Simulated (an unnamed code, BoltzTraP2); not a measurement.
# Carriers in LuSb (invented, started as zincblende), part 3 of 3

Aim: where do the bands of LuSb (invented, started as zincblende) have their extrema, how heavy are electrons and holes, and what Seebeck coefficient follows?

unnamed code; DFT PBEsol, scalar-relativistic, plane waves, PAW.

So far, gap on the ground-state mesh (eV): step 2 (a first look on a coarse mesh) 1.33; step 3 (relaxation, k-mesh 6×6×6) 1.45; step 4 (relaxing the structure, k-mesh 8×8×8) 1.45; step 5 (tight relaxation) 1.45; step 7 (curvature at the band edges) 1.45.

### Step 9. The same bands in BoltzTraP2

A public code on the same bands checks the own sums.

This step: DFT PBEsol, scalar-relativistic, plane waves, PAW; rigid bands, constant relaxation time (BoltzTraP2 26.3.1).

Command:

```sh
> btp2 -vv -n 2 interpolate -m 5 -e -0.1 -E 0.1 boltztrap.boltztrap
> btp2 -vv -n 2 integrate interpolation.bt2 300:1000:300
```

Numbers of over 12 decimals in the logs are rounded to 6 here.

What it wrote:

```text
[... loader messages cut ...]
INFO    │ successfully loaded a VASP calculation
INFO    │ Fermi energy: 0.279447
INFO    │ Number of independent second-order linear response tensors: 1
INFO    │ Nvalence (before BANDANA) = 40.0
INFO    │ BANDANA output
INFO    │ 17 0.167457 0.237403 True
INFO    │ 18 0.208394 0.252809 True
INFO    │ 19 0.237403 0.252809 True
INFO    │ 20 0.306084 0.368031 True
INFO    │ 21 0.342521 0.386225 True
INFO    │ 22 0.369216 0.424911 True
INFO    │ Nvalence (after BANDANA chops off low and high lying bands) = 6.0
INFO    │ there are 195 irreducible k points in the input
INFO    │ 975 irreducible k points have been requested
INFO    │ 48 unique rotations
INFO    │ 46800 total k points in the sphere
INFO    │ 1174 irreducible k points have been generated
INFO    │ the interpolation took 0.298 s
INFO    │ about to save the results to <dir>
INFO    │ saving the results took 0.061 s
INFO    │ successfully loaded a BT2 calculation
INFO    │ Fermi energy: 0.279447
INFO    │ sucessfully loaded interpolation.bt2
INFO    │ rebuilding the bands took 0.447 s
INFO    │ computing the DOS took 0.339 s
INFO    │ smoothing the DOS took 0.000511 s
INFO    │ Temperatures: [300. 600. 900.]
INFO    │ Fermi level from DFT: 0.279447
INFO    │ Refined Fermi level: 0.279531
INFO    │ Intrinsic chemical potential for each T: [0.27953066 0.27953066 0.27953066]
INFO    │ Chemical potentials: [0.19384776 0.19432245 0.19479715 0.19527185 0.19574655 0.19622124
INFO    │  ...
INFO    │ computing the FD moments took 0.103 s
INFO    │ trace output file: interpolation.trace
INFO    │ conductivity/seebeck output file: interpolation.condtens
INFO    │ Hall coefficient output file: interpolation.halltens
INFO    │ JSON output file: interpolation.btj
```

The job ended after 4 s (2 threads of Arm Neoverse V2, shared host; peak memory 0.45 GiB; 4.6 s of CPU time).

Resolved: 1.6 or more steps of the interpolation mesh to the thermal or Fermi wavevector, and some 400 points in the thermal shell; interpolated between the rows of .condtens and .halltens to the stated doping; x, y and z agree. Transport, by row:

```tsv
T (K)	doping (cm^-3, + holes)	mu - E_VBM (eV)	S x (uV/K)	sigma/tau x (1/(Ω m s))	kappa_e/tau x (W/(m K s))	R_H xyz, B along z (cm³/C)	resolved by the mesh
300	-1.00e21	1.593	-74.6	2.46e19	1.71e14	-0.00544	yes
300	-3.00e20	1.507	-139.5	7.58e18	4.65e13	-0.0191	yes
300	-1.00e20	1.461	-221.9	2.50e18	1.45e13	-0.0589	yes
300	-3.00e19	1.423	-320.6	7.45e17	4.23e12	-0.198	yes
300	-1.00e19	1.392	-413.7	2.48e17	1.40e12	-0.596	yes
300	-1.00e18	1.332	-611.3	2.48e16	1.39e11	-5.97	yes
300	1.00e18	0.1696	762.9	1.06e16	4.68e10	11.8	yes
300	1.00e19	0.11	564.8	1.06e17	4.70e11	1.18	yes
300	3.00e19	0.0814	470.4	3.17e17	1.41e12	0.395	yes
300	1.00e20	0.0496	367.8	1.05e18	4.67e12	0.119	yes
300	3.00e20	0.0191	276.4	3.05e18	1.37e13	0.0407	yes
300	1.00e21	-0.0183	182.4	9.29e18	4.30e13	0.0132	yes
600	-1.00e21	1.574	-135.2	2.42e19	2.98e14	-0.00514	yes
600	-3.00e20	1.473	-220.4	7.39e18	8.69e13	-0.0181	yes
600	-1.00e20	1.403	-309.3	2.47e18	2.83e13	-0.0553	yes
600	-3.00e19	1.337	-411	7.42e17	8.42e12	-0.186	yes
600	-1.00e19	1.279	-505.1	2.47e17	2.80e12	-0.558	yes
600	-1.00e18	1.159	-703.2	2.47e16	2.79e11	-5.58	yes
600	1.00e18	0.4073	857.7	6.46e15	5.33e10	19.5	yes
600	1.00e19	0.2882	659.6	6.46e16	5.40e11	1.95	yes
600	3.00e19	0.2313	565	1.94e17	1.62e12	0.652	yes
600	1.00e20	0.1687	461.6	6.42e17	5.40e12	0.196	yes
600	3.00e20	0.1108	367.9	1.90e18	1.61e13	0.0663	yes
600	1.00e21	0.045	267.2	6.07e18	5.32e13	0.0208	yes
900	-1.00e21	1.545	-176	2.35e19	3.86e14	-0.0048	yes
900	-3.00e20	1.42	-270.2	7.18e18	1.16e14	-0.0169	yes
900	-1.00e20	1.325	-361.8	2.40e18	3.84e13	-0.0515	yes
900	-3.00e19	1.229	-464.4	7.22e17	1.15e13	-0.173	yes
900	-1.00e19	1.143	-558.7	2.41e17	3.86e12	-0.519	yes
900	-1.00e18	0.9651	-747.1	2.47e16	7.51e11	-5.03	yes
900	1.00e18	0.6598	740.9	5.76e15	1.65e12	18.6	yes
900	1.00e19	0.4827	710.2	5.18e16	8.66e11	2.48	yes
900	3.00e19	0.3974	617.3	1.55e17	2.14e12	0.829	yes
900	1.00e20	0.3037	513.9	5.16e17	6.97e12	0.249	yes
900	3.00e20	0.2175	419.7	1.54e18	2.09e13	0.0837	yes
900	1.00e21	0.1208	317.7	5.01e18	6.94e13	0.0257	yes
```

Where its mesh resolves the carriers it lies within 2 µV/K of the own sums, in the mean over directions.

### Step 10. Results

```json
{"gap": "1.450 eV, direct", "valence-band maximum": "X", "conduction-band minimum": "X", "electron masses (mₑ)": "1.18, 1.18, 1.26", "electron valleys": "3", "hole valleys": "3", "hole masses along [100], from the top branch down (mₑ)": "2.11, 2.11", "hole masses along [111], from the top branch down (mₑ)": "4.18, 0.364", "Seebeck coefficient at 300 K, n-type 1e19 cm⁻³ (x, y, z)": "-413, -413, -413 µV/K", "Seebeck coefficient at 300 K, p-type 1e19 cm⁻³ (x, y, z)": "565, 565, 565 µV/K"}
```

In words: LuSb (invented, started as zincblende) has a direct gap of 1.45 eV at this level, from X to X, with conductivity masses of 1.2 mₑ (from the curvature) for electrons and 2.7 mₑ (thermal average) for holes. The conduction valley is nearly isotropic. The valence top is 2-fold degenerate, so holes have several branches whose masses depend on direction. At 1e20 cm⁻³ and 300 K the power factor over τ is larger for holes, by a factor of 1.2; equal relaxation times are assumed, which favours heavy bands. At low doping and high temperature, carriers excited across this gap cut the Seebeck coefficient and raise the Lorenz number. BoltzTraP2 and the finer own interpolation differ by 0 µV/K in the median over 36 shared points, 1 at most. Between 1e17 and 1e18 cm⁻³ the Seebeck coefficient of holes falls by 198 µV/K, the (k/e) ln 10 = 198 µV/K a decade of a non-degenerate gas. At 300 K and 1e18 cm⁻³ the holes give a Lorenz number of 1.47e-8 V²/K², against 1.86e-8 for one parabolic band: bands that are flat along one direction or narrow against kT pull it down (1.49e-8 in two dimensions). Semilocal functionals usually give gaps that are too small, and light masses that are too light along with them. Spin–orbit coupling is left out, which can shift and split bands of the heavier elements. The structure was built on a prototype and is not known to exist; its stability against other structures was not tested.

[Launcher and loader lines and one remark on files are left out of these logs.]

[Logs are printed without paths, hosts, clocks, repeated set-up lines and the standing remarks that a program may print on its own settings, such as how far it seeks lower states.]

[Hosts, paths, dates, database ids (printed as entryN), source tags and the programs' standing remarks are cut or masked in the printed files.]
